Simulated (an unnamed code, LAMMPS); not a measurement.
# A ladder of settings on solid/liquid interface of Al, (111) (240 atoms), part 3 of 3

One fixed geometry of solid/liquid interface of Al, (111) (240 atoms) is solved on a ladder of settings. A setting counts as converged where the r.m.s. difference of forces stays under 1 % of the r.m.s. force.

unnamed code; Kohn-Sham DFT, PBE, PAW (set soft_2), plane waves.

The cell: 240 Al. The network of bonds at the start is that of the classical potential that made the cell. The host structure and its lattice constant were typed by rule, without a check against the phase diagram.

So far. Step 8 (Support functions medium): Forces differ from the reference by 0.35 meV/Å r.m.s., 0.044 % of their size, well within a tolerance of 1 %; the energy by -0.60 meV/atom. Step 9 (Support functions low): Forces differ from the reference by 0.38 meV/Å r.m.s., 0.047 % of their size, well within a tolerance of 1 %; the energy by -0.60 meV/atom.

## 11. The reference in detail

The comparisons rest on this run, so its electronic structure is set out here.

Neighbours are counted within 3.75 Å (Al-Al).

Length of the force by element and coordination:

```csv
element,coordination,atoms,mean length of the force (eV/Å),spread,least,most
Al,all,240,1.21,0.694,0.141,3.78
Al,10,10,1.18,0.510,0.403,2.04
Al,11,46,1.15,0.632,0.206,3.38
Al,12,86,1.32,0.797,0.183,3.78
Al,13,69,1.07,0.471,0.141,2.21
Al,14,24,1.28,0.884,0.175,3.31
Al,15,5,1.41,0.780,0.504,2.39
```

The mean of these charges, 0.039 e, is only the charge that the projection spills.

Löwdin charges by element and coordination (they lack the spilled electrons, 0.039 e an atom on average):

```csv
element,coordination,atoms,mean charge (e),spread,least,most
Al,all,240,0.0395,0.0403,-0.104,0.148
Al,10,10,-0.0149,0.0351,-0.104,0.0252
Al,11,46,0.0184,0.0347,-0.0532,0.105
Al,12,86,0.0349,0.0368,-0.0648,0.129
Al,13,69,0.0526,0.0301,-0.0213,0.127
Al,14,24,0.0625,0.0329,-0.0034,0.135
Al,15,5,0.128,0.014,0.113,0.148
```

By region:

```csv
region,atoms,mean length of the force (eV/Å)
crystal,96,1.21
liquid,144,1.21
```

States in the cell by windows of 1 eV, zero at the Fermi level; the larger projections on atomic orbitals stand beside the total:

```csv
from (eV),to (eV),total,Al p,Al s
-12,-11,0.0,0.0,0.0
-11,-10,10.4,3.5,6.8
-10,-9,29.2,14.7,14.5
-9,-8,42.3,25.0,17.2
-8,-7,54.2,34.1,20.0
-7,-6,62.4,40.1,22.0
-6,-5,65.6,42.5,22.7
-5,-4,77.8,52.5,24.7
-4,-3,87.0,62.3,23.9
-3,-2,92.6,67.5,23.8
-2,-1,92.7,65.8,24.8
-1,0,106.1,73.8,28.6
0,1,108.3,73.3,29.2
1,2,107.1,73.0,26.1
2,3,124.0,83.1,28.4
```

The levels nearest the highest filled one (over half full), pooled over k-points and spins:

| level less the highest filled one (eV) | occupation |
| --- | --- |
| -0.0213 | 1.23 |
| -0.0174 | 1.19 |
| -0.0138 | 1.15 |
| -0.0119 | 1.14 |
| -0.0017 | 1.03 |
| 0 | 1.02 |
| 0.005 | 0.968 |
| 0.0078 | 0.94 |
| 0.0147 | 0.875 |
| 0.0147 | 0.875 |
| 0.0174 | 0.849 |
| 0.0196 | 0.829 |

Planar average of the electrostatic potential energy along the normal, with the Fermi level as zero, after a running mean with a triangular window 4 Å wide at its base:

| height (Å) | potential energy (eV) |
| --- | --- |
| 0.0 | -4.17 |
| 1.0 | -4.27 |
| 2.1 | -4.26 |
| 3.1 | -4.30 |
| 4.2 | -4.09 |
| 5.4 | -4.10 |
| 6.4 | -3.91 |
| 7.5 | -3.72 |
| 8.5 | -3.94 |
| 9.6 | -3.88 |
| 10.6 | -3.86 |
| 11.6 | -3.72 |
| 12.7 | -3.82 |
| 13.7 | -3.93 |
| 14.9 | -3.85 |
| 16.0 | -3.70 |
| 17.0 | -3.46 |
| 18.1 | -3.16 |
| 19.1 | -3.17 |
| 20.1 | -3.87 |
| 21.2 | -4.06 |
| 22.2 | -3.55 |
| 23.4 | -3.26 |
| 24.5 | -3.28 |
| 25.5 | -3.41 |
| 26.6 | -3.50 |
| 27.6 | -3.36 |
| 28.7 | -3.44 |
| 29.7 | -3.70 |
| 30.7 | -3.63 |
| 31.8 | -3.48 |
| 33.0 | -3.63 |
| 34.0 | -3.61 |
| 35.1 | -3.83 |
| 36.1 | -4.20 |
| 37.2 | -4.17 |

Electrostatic potential energy in the cb plane at fractional x = 0.238, with atoms of Al within 0.2 Å of it. With pseudopotentials it is smooth inside the atoms' cores, unlike the true potential.

Ten even steps from '0' (-11 eV) to '9' (10 eV):
```
8788872010378888610420589874213789999999999720
7788974101589998602640489861000489999999999840
7788987555789999720200689850120278988899999863
7789998876678999862014899861000478765689999987
8889999751026899987677899974113687400258999999
8888998600202789999877789987657886101037899999
7557898404730689999865568987667885001037888898
3103788502510699999742247874103787200058877788
0000588720003799999741147740110477643578765677
0000589864357899898753367720550278878898754577
3003689888888876567876688830330278888999866678
7556888888899740015788899861001588767899887889
8888988777898601301689999986446886212589988899
9999987667898404630689999998888873000168988899
9999998778998601301799999998888861042058887888
9999998888999740015789999987777872020068876788
9899998889999876567788999986446775100478876788
8899876678999988876446899975225788656789887889
8888741016899999862001689985335788888999988899
9998600202789998840110489987667888889999999999
9888403511689999840110489999888765578999889999
8888500202789988862002689999998610026898888998
4346640015898777776556899999997203204888778998
0002676578987411468888999999987116502888788998
1520588889985000048999999988887302204899888999
3740588888883033037999999876788620037999999999
0201687656774011037889999765678876678999999988
2015774101576200255457899865678998899999999874
7678872010378755640002789876567899999999999840
```
Columns run along c (16.0 Å, from fractional 0.29 to 0.71 of the cell; values clipped at the 3rd and 97th percentile), rows up along b (10.1 Å). Atoms in or near the plane, at fractional coordinates: Al at (0.29, 0.11), Al at (0.37, 0.75), Al at (0.59, 0.17), Al at (0.43, 0.52), Al at (0.46, 0.94), Al at (0.55, 0.65).

Valence density in the cb plane at fractional x = 0.238, with atoms of Al within 0.2 Å of it. It is the smooth field of the valence electrons, not physical close to the nuclei.

Values in e/Å³, 13 rows by 16 columns, each cell a mean:
```
0.19 0.15 0.19 0.21 0.14 0.20 0.13 0.14 0.13 0.25 0.21 0.13 0.08 0.05 0.07 0.14
0.16 0.11 0.18 0.26 0.17 0.13 0.16 0.18 0.12 0.17 0.17 0.19 0.16 0.13 0.08 0.12
0.18 0.12 0.15 0.15 0.19 0.10 0.14 0.19 0.15 0.22 0.24 0.21 0.15 0.21 0.13 0.12
0.17 0.16 0.16 0.12 0.15 0.09 0.12 0.17 0.21 0.23 0.21 0.23 0.20 0.22 0.18 0.19
0.14 0.17 0.17 0.19 0.15 0.14 0.17 0.16 0.18 0.16 0.14 0.23 0.19 0.14 0.16 0.20
0.11 0.13 0.17 0.16 0.15 0.13 0.17 0.11 0.09 0.16 0.20 0.22 0.19 0.14 0.13 0.15
0.08 0.09 0.16 0.14 0.14 0.13 0.18 0.10 0.07 0.18 0.21 0.19 0.12 0.18 0.15 0.15
0.13 0.12 0.18 0.14 0.13 0.21 0.24 0.14 0.10 0.26 0.27 0.20 0.16 0.16 0.15 0.14
0.15 0.18 0.15 0.17 0.13 0.17 0.19 0.16 0.11 0.20 0.23 0.17 0.13 0.10 0.11 0.11
0.17 0.22 0.12 0.17 0.15 0.18 0.19 0.17 0.09 0.09 0.16 0.17 0.15 0.11 0.12 0.12
0.15 0.24 0.19 0.15 0.17 0.20 0.19 0.13 0.07 0.10 0.17 0.11 0.15 0.14 0.13 0.13
0.10 0.20 0.19 0.17 0.17 0.14 0.20 0.09 0.09 0.17 0.20 0.17 0.15 0.10 0.09 0.12
0.23 0.21 0.20 0.21 0.20 0.26 0.28 0.14 0.13 0.27 0.22 0.13 0.09 0.05 0.07 0.15
```
Columns run along c (16.0 Å, from fractional 0.29 to 0.71 of the cell), rows up along b (10.1 Å). Atoms in or near the plane, at fractional coordinates: Al at (0.29, 0.11), Al at (0.37, 0.75), Al at (0.59, 0.17), Al at (0.43, 0.52), Al at (0.46, 0.94), Al at (0.55, 0.65).

Löwdin charges run from -0.10 to +0.15 e, about a mean that is the spilled charge alone. Among metals such projection charges depend strongly on the orbitals used and are no measure of ionicity. Within 0.4 eV of the Fermi level the largest share is Al p (72 % of the projected weight).

## 12. Distances and neighbours

These statistics describe the geometry on which the runs were made.

Density 2.44 g/cm³, 18.38 Å³ an atom.

Pair distribution function in bins of 0.1 Å:

```csv
r (Å),total
2.15,0.00
2.25,0.05
2.35,0.35
2.45,0.75
2.55,1.79
2.65,1.99
2.75,2.48
2.85,2.74
2.95,2.52
3.05,1.94
3.15,1.63
3.25,1.08
3.35,0.89
3.45,0.58
3.55,0.67
3.65,0.63
3.75,0.54
3.85,0.53
3.95,0.54
4.05,0.62
4.15,0.54
4.25,0.66
4.35,0.74
4.45,0.74
4.55,0.94
4.65,1.08
4.75,1.12
4.85,1.21
4.95,1.35
5.05,1.34
5.15,1.31
5.25,1.31
5.35,1.20
5.45,1.09
5.55,1.09
5.65,1.05
5.75,1.10
5.85,0.92
5.95,0.91
6.05,0.88
6.15,0.81
6.25,0.87
6.35,0.90
6.45,0.93
```

Bonds by pair of elements; cutoffs follow the first minimum of g(r), held within bounds set by covalent radii, and pairs that aren't listed don't count as bonded:

| pair A-B | cutoff (Å) | bonds | mean length (Å) | spread (Å) | shortest (Å) | B about A | A about B |
| --- | --- | --- | --- | --- | --- | --- | --- |
| Al-Al | 3.75 | 1473 | 3.02 | 0.336 | 2.26 | 12.3 | 12.3 |

How many atoms have how many bonded neighbours:

```csv
element,mean,10,11,12,13,14,15
Al,12.3,10,46,86,69,24,5
```

Bond length by coordination (bonds to H left out):

```csv
element,coordination,atoms,mean bond length (Å)
Al,10,10,2.96
Al,11,46,2.97
Al,12,86,3.00
Al,13,69,3.04
Al,14,24,3.08
Al,15,5,3.13
```

The first peak of g(r) lies near 2.87 Å. With the cutoffs above, 36 % of Al atoms have 12 bonded neighbours. Bonds at Al atoms with 10 neighbours average 2.96 Å, against 3.13 Å at those with 15.

Local excerpt of 11 atoms (numbers count through the whole input) about Al137, which has 10 bonded neighbours where the commonest count for Al is 12; x, y, z are measured from there.

| atom | x | y | z | distance (Å) | bonds | Löwdin charge (e) | Fx | Fy | Fz (eV/Å) |
| --- | --- | --- | --- | --- | --- | --- | --- | --- | --- |
| Al137 | 0.00 | 0.00 | 0.00 | 0.00 | 10 | -0.10 | -0.26 | -0.91 | 0.20 |
| Al110 | 1.75 | 1.57 | 0.64 | 2.44 | 14 | 0.08 | 0.66 | 0.70 | 0.77 |
| Al196 | -2.37 | -0.47 | -0.89 | 2.57 | 13 | 0.01 | -0.11 | 0.37 | 0.20 |
| Al128 | 0.80 | -2.66 | -0.37 | 2.80 | 12 | 0.08 | -0.03 | 1.28 | -0.85 |
| Al133 | -0.66 | 2.37 | -1.35 | 2.81 | 13 | 0.10 | -0.28 | -0.67 | 0.29 |
| Al97 | 0.62 | 0.26 | -2.79 | 2.87 | 12 | 0.07 | -0.11 | -0.13 | 0.09 |
| Al176 | -1.83 | 1.75 | 1.44 | 2.91 | 12 | 0.10 | 0.53 | -1.11 | 0.33 |
| Al209 | 0.37 | -1.07 | 2.88 | 3.10 | 12 | 0.11 | -0.01 | 0.73 | 0.20 |
| Al214 | -2.40 | -0.94 | 2.01 | 3.27 | 10 | -0.01 | 0.28 | -0.55 | -1.94 |
| Al182 | 3.29 | -1.20 | -0.63 | 3.56 | 12 | 0.08 | -0.45 | -1.12 | 0.54 |
| Al112 | -0.61 | -3.21 | 1.77 | 3.72 | 12 | 0.03 | -0.35 | -0.20 | 1.20 |

The column of bonds counts only the pairs Al-Al within 3.75 Å; other neighbours, such as metal atoms beside each other in a compound, aren't counted, and periodic images can show an atom twice.

## 13. Results

| Property | Result |
| --- | --- |
| free energy per atom | -537.2368 eV/atom |
| pressure | 1.71 GPa |
| r.m.s. force component | 0.8047 eV/Å |
| wall time of the 7 DFT runs | 37 min |

**Reading.** Tightening the reference moves its forces by 0.020 % with a cutoff of 500 eV, within the tolerance. No finished run tests a denser k-mesh on its own, so convergence there is open, and in a cell without a clear gap sampling can be the largest error. Of the other numerical variants, support functions medium (0.044 %) and support functions low (0.047 %) stay within 1 % of the reference; cutoff 300 eV (1.6 %) and Γ point alone (11 %) lie over 1 %. The change to rPW86 exchange with PBE correlation+rVV10 moves the forces by 21 meV/Å r.m.s. (2.6 %). Differences between support functions and plane waves include what basis error the plane-wave run still has.

65 levels are partly filled, by over 2 % (on the run's k-points), as in a metal. With the cutoffs above, 36 % of Al atoms have 12 bonded neighbours.

What to keep in mind: The force components of 0.80 eV/Å r.m.s. reflect the temperature of the frame as well as the gap between the generating potential and DFT. The pressure of 1.7 GPa is that of one thermal frame, in which the classical model's bond lengths enter as well as the volume, without the kinetic term.

Wall times in the study that this comes from, which may hold more runs than are used here (Al, 240 atoms), on shared hosts:

| program | run | level | k-mesh | cutoff | hardware | wall time |
| --- | --- | --- | --- | --- | --- | --- |
| unnamed code | SCF and DOS | PBE | 2×2×1 | 420 eV | 8 threads of Arm Neoverse V2 | 9.4 min |
| unnamed code | SCF and DOS (altered settings) | PBE | 1×1×1 | 420 eV | 8 threads of Arm Neoverse V2 | 60 s |
| unnamed code | SCF and DOS (altered settings) | PBE | 2×2×1 | 300 eV | 8 threads of Arm Neoverse V2 | 4.1 min |
| unnamed code | SCF and DOS | PBE | 2×2×1 | 500 eV | 8 threads of Arm Neoverse V2 | 11 min |
| unnamed code | SCF and DOS | – | 2×2×1 | 420 eV | 8 threads of Arm Neoverse V2 | 8.9 min |
| unnamed code | SCF | PBE, medium-accuracy support functions | 2×2×1 | 420 eV | 8 threads of Arm Neoverse V2 | 93 s |
| unnamed code | SCF | PBE, low-accuracy support functions | 2×2×1 | 420 eV | 8 threads of Arm Neoverse V2 | 87 s |

[Logs are printed without paths, hosts, clocks, repeated set-up lines and the standing remarks that a program may print on its own settings, such as how far it seeks lower states.]

[Hosts, paths, dates, database ids (printed as entryN), source tags and the programs' standing remarks are cut or masked in the printed files.]
